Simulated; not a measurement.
# Simulated STM of Pt(511), part 3 of 3

Aim: Tersoff-Hamann images and vacuum spectra of Pt(511).

Plane-wave DFT, PBE, built-in PAW (the session's first sound run).

So far, work function, upper face (eV): step 2 (relaxing the slab) 5.57; step 3 (band densities for the images) 5.57.

### 5. Varying the input: hamiltonian.xc = "pbesol"

This step: plane-wave DFT, PBE, built-in PAW; Tersoff-Hamann images, but for the change named below.

Another changed input: it repeats the earlier run that gave the images with hamiltonian.xc from pbe to pbesol; its output block differs too.

The input, input.yaml:

```yaml
crystal:
  lattice:
    - [2.77185858, 0.0, 0.0]
    - [-1.38592929, 7.20149984, 0.0]
    - [0.0, 0.0, 24.5440435174]
  atoms:
    - { symbol: Pt, position: [0.555555555, 0.11111111, 0.3463162047] }
    - { symbol: Pt, position: [0.74074074, 0.48148148, 0.3770529638] }
    - { symbol: Pt, position: [0.925925925, 0.85185185, 0.4077897228] }
    - { symbol: Pt, position: [0.1117740425, 0.2247091163, 0.4399751074] }
    - { symbol: Pt, position: [0.3001605461, 0.6010199956, 0.4701020066] }
    - { symbol: Pt, position: [0.4871242563, 0.9764241268, 0.5043930627] }
    - { symbol: Pt, position: [0.6663596924, 0.3370649156, 0.5352554059] }
    - { symbol: Pt, position: [0.8569838501, 0.7172073571, 0.562345197] }
    - { symbol: Pt, position: [0.048495604, 0.1025088801, 0.6063576219] }
    - { symbol: Pt, position: [0.2306642682, 0.4649178911, 0.6271610889] }
    - { symbol: Pt, position: [0.4094410755, 0.824497117, 0.6537128636] }
kpoints:
  mp_grid: { grid: [22, 8, 1] }
hamiltonian:
  xc: pbesol
scf:
  occupations: { method: fermi_dirac, width: 0.05 }
  convergence: { dr2_threshold: 1.0e-09 }
  n_extra_bands: 23
efield:
  axis: 3
  dipole_correction: true
  ramp_position: 0.97
  ramp_width: 0.06
output:
  band_densities: [{ e_range: [-0.5, 0] }, { e_range: [0, 0.5] }]
  write_potential: true
  write_density: true
  volumetric_format: npy
```

Launch:

```sh
$ dft run input.yaml --threads 4 --pin off --max-ram 6144MiB --backend cpu --events-out ev --progress --plain --runs-dir out
```

Numbers of over 12 decimals in the logs are rounded to 6 here.

Output:

```text
[...]
Crystal: 11 atoms, lattice volume = 489.937 Å³
Basis set: ecut = 420 eV, 9611 PW (Γ)
Bands: 122, of which v1, the nominal top of the filled ones, is band 99 counted from 1 (98 counted from 0)
Symmetry: 1 space group operations
[...]
k-points: 90 of 176 (time reversal used)
[...]
SCF iter   1: F=—  HF=-136216.341893 eV  |F-HF|=—  |Δ(HF+E_count)|=         —  Δρ=9.00e-3  dr2=1.68e0  ethr=1.77e-3  p=-0.014 e·Å  D=-5.29e-3 V/Å  ΔV_dip=0.13 eV  dr2_dipole=9.81e-2  V_vac-E_F(+/−)=5.35/5.22 eV  ⟨swp⟩=7.9  Hψ=46585  notcnv=0  defer=705
[...]
SCF iter  14: F=-136216.265870 eV  HF=-136216.265870 eV  |F-HF|=3.49e-10  |Δ(HF+E_count)|=  3.49e-10  Δρ=1.19e-7  dr2=2.79e-10  ethr=1.00e-12  p=-0.008 e·Å  D=-2.94e-3 V/Å  ΔV_dip=0.07 eV  dr2_dipole=1.30e-11  V_vac-E_F(+/−)=5.70/5.62 eV  ⟨swp⟩=16.0  Hψ=39144  notcnv=0
SCF 1 converged in 14 iterations: F = -136216.265870 eV  dr2 = 2.79e-10
[...]
SCF converged after 14 iterations
Free energy (F): -136216.265870 eV
[...]
Internal energy: -136216.104873 eV  (E = F + TS)
E sigma→0 (E₀):  -136216.185372 eV
Entropy (-TS):   -0.160997 eV (-14.636 meV/atom)
Fermi energy:    4.057180 eV
Dipole field:    D = -0.002946 V/Å  (p = -0.007977 e·Å, saw-weighted, corrected)
Work function:   Φ+ = 5.6957 eV   Φ− = 5.6234 eV
[...]
--- Band table (eV; the first three rows and the last of 90) ---
  k-point 0: bands = [... 95 lower, 3.4462, 3.7589, 3.8220, 3.9583, 3.9883, 4.1801, 4.2206, 4.2229, ... 19 higher]
  k-point 1: bands = [... 95 lower, 3.4992, 3.7380, 3.8896, 3.9504, 3.9832, 4.0571, 4.1711, 4.2082, ... 19 higher]
  k-point 2: bands = [... 95 lower, 3.5944, 3.6224, 3.7106, 3.9044, 3.9297, 3.9980, 4.1589, 4.1798, ... 19 higher]
  k-point 89: bands = [... 95 lower, 4.2735, 4.4287, 4.6862, 4.7795, 5.1898, 6.0235, 6.2364, 6.5359, ... 19 higher]
--- Band densities, each state counted as filled ---
  window                                       electrons  max residual (eV)  cut levels
  e_range: [-0.5, 0]                           10.011364             4.8e-6           0
  e_range: [0, 0.5]                             6.897727             2.5e-5           0
```

Elapsed: 5 min, on 4 threads of Arm Neoverse V1, shared host; peak memory 5.2 GiB; 20 min of CPU time.

Numbers from this step:

| Property | Result |
| --- | --- |
| energy at zero smearing | -136216.1854 eV |
| work function, upper face | 5.696 eV |
| work function, lower face | 5.623 eV |
| dipole along the normal | -0.007977 e·Å |
| decay constant at -0.5 V | 1.339 Å⁻¹ |
| decay constant at +0.5 V | 1.259 Å⁻¹ |
| step between the vacuum levels | 0.07231 eV |

Tip height over the top atom over a1 and a2. Constant current at the density 1.934e-05 e/Å^3, sample bias -0.5 V.

Ten even steps from '0' (2.85 Å) to '9' (3.82 Å):
```
78888888888888888887
88889999999999988888
99999999999999999999
99999999999999999999
99999999999999999999
99999999999999999999
88999999999998888888
88888888888888888888
77777777777777777777
66666666666666666666
55555555555555555555
44444444444444444444
33333333333333333333
22233332222222222222
22222222222211111222
11111111111111111111
11111111000000000001
00000000000000000000
00000000000000000000
00000000000000000000
11111111111111111111
22222233333333333222
44444444455555444444
55556666666666666555
67777777777777777777
```
Columns: a1 from 0 to 0.95; rows upwards: a2 from 0 to 0.96.

Tip height over the top atom over a1 and a2. Constant current at the density 1.854e-05 e/Å^3, sample bias +0.5 V.

Values in Å, 12 rows by 16 columns, each cell a mean:
```
3.68 3.68 3.69 3.70 3.71 3.72 3.72 3.72 3.72 3.72 3.71 3.71 3.69 3.69 3.68 3.68
3.76 3.76 3.77 3.78 3.79 3.80 3.80 3.80 3.80 3.79 3.78 3.78 3.77 3.76 3.76 3.75
3.75 3.75 3.76 3.77 3.78 3.78 3.78 3.78 3.78 3.77 3.76 3.76 3.75 3.74 3.74 3.74
3.65 3.66 3.67 3.67 3.68 3.68 3.68 3.68 3.67 3.67 3.66 3.65 3.65 3.64 3.64 3.65
3.50 3.51 3.51 3.52 3.52 3.52 3.52 3.52 3.51 3.50 3.49 3.49 3.49 3.48 3.49 3.49
3.33 3.33 3.34 3.34 3.34 3.34 3.34 3.33 3.33 3.32 3.31 3.31 3.31 3.31 3.31 3.32
3.17 3.18 3.19 3.19 3.19 3.18 3.18 3.17 3.16 3.15 3.15 3.15 3.15 3.15 3.16 3.16
3.04 3.04 3.05 3.05 3.05 3.04 3.03 3.02 3.02 3.01 3.00 3.00 3.01 3.01 3.02 3.03
2.93 2.93 2.93 2.93 2.93 2.93 2.92 2.92 2.91 2.91 2.90 2.91 2.91 2.91 2.92 2.93
2.98 2.97 2.98 2.98 2.98 2.98 2.99 2.99 2.99 2.99 2.99 2.99 2.99 2.98 2.98 2.98
3.22 3.22 3.23 3.23 3.24 3.25 3.26 3.27 3.27 3.27 3.27 3.26 3.25 3.25 3.24 3.23
3.49 3.49 3.50 3.51 3.52 3.53 3.54 3.54 3.54 3.54 3.54 3.53 3.52 3.51 3.50 3.49
```
Columns: a1 from 0 to 0.95; rows upwards: a2 from 0 to 0.96.

```csv
quantity,this run,earlier run,difference
"work function, upper face (eV)",5.696,5.574,0.12
"work function, lower face (eV)",5.623,5.507,0.12
dipole along the normal (e·Å),-0.007977,-0.007345,-6.3e-4
decay constant at -0.5 V (Å⁻¹),1.339,1.322,0.017
"corrugation at -0.5 V, setpoint from 3.5 Å (Å)",0.9696,0.9743,-0.0047
decay constant at +0.5 V (Å⁻¹),1.259,1.240,0.019
"corrugation at +0.5 V, setpoint from 3.5 Å (Å)",0.9177,0.9255,-0.0079
```

What moves beyond 0.01 in its unit (for the dipole 0.5 % and 5e-5 e·Å, for corrugations under 0.1 Å a tenth of their size): dipole along the normal (-0.000632 e·Å), work function, upper face (+0.122 eV), work function, lower face (+0.116 eV), decay constant at +0.5 V (+0.019 Å⁻¹) and decay constant at -0.5 V (+0.0166 Å⁻¹).

### 6. Outcome

- work function: 5.57 eV
- filled states, sample bias -0.1 V, setpoint the mean density at 3.5 Å: corrugation 0.95 Å, highest over Pt
- filled states, sample bias -0.5 V, setpoint the mean density at 3.5 Å: corrugation 0.97 Å, highest over Pt
- filled states, sample bias -1 V, setpoint the mean density at 3.5 Å: corrugation 0.92 Å, highest over Pt
- empty states, sample bias +0.1 V, setpoint the mean density at 3.5 Å: corrugation 0.98 Å, highest over Pt
- empty states, sample bias +0.5 V, setpoint the mean density at 3.5 Å: corrugation 0.93 Å, highest over Pt
- empty states, sample bias +1 V, setpoint the mean density at 3.5 Å: corrugation 0.80 Å, highest over Pt

**Reading.** The bright spots lie over Pt in the filled states and over Pt in the empty states, with corrugations from 0.80 to 0.98 Å. Between 3 and 5 Å the density falls as exp(−2κz) with κ from 1.20 to 1.35 Å⁻¹, so the current drops by a factor of 11 to 15 per ångström. On this stepped face the corrugation is mostly the profile of the step. Windows of 0.1 eV or less hold few states of the mesh, so their images are sensitive to sampling. The Tersoff-Hamann model takes an s-wave tip and leaves out forces between tip and sample. The in-plane cell was held at the value typed in, not relaxed. Spin-orbit coupling is left out, which matters for the bands of elements this heavy.

[Logs are printed without paths, hosts, clocks, repeated set-up lines and the standing remarks that a program may print on its own settings, such as how far it seeks lower states.]

[Hosts, paths, dates, database ids (printed as entryN), source tags and the programs' standing remarks are cut or masked in the printed files.]
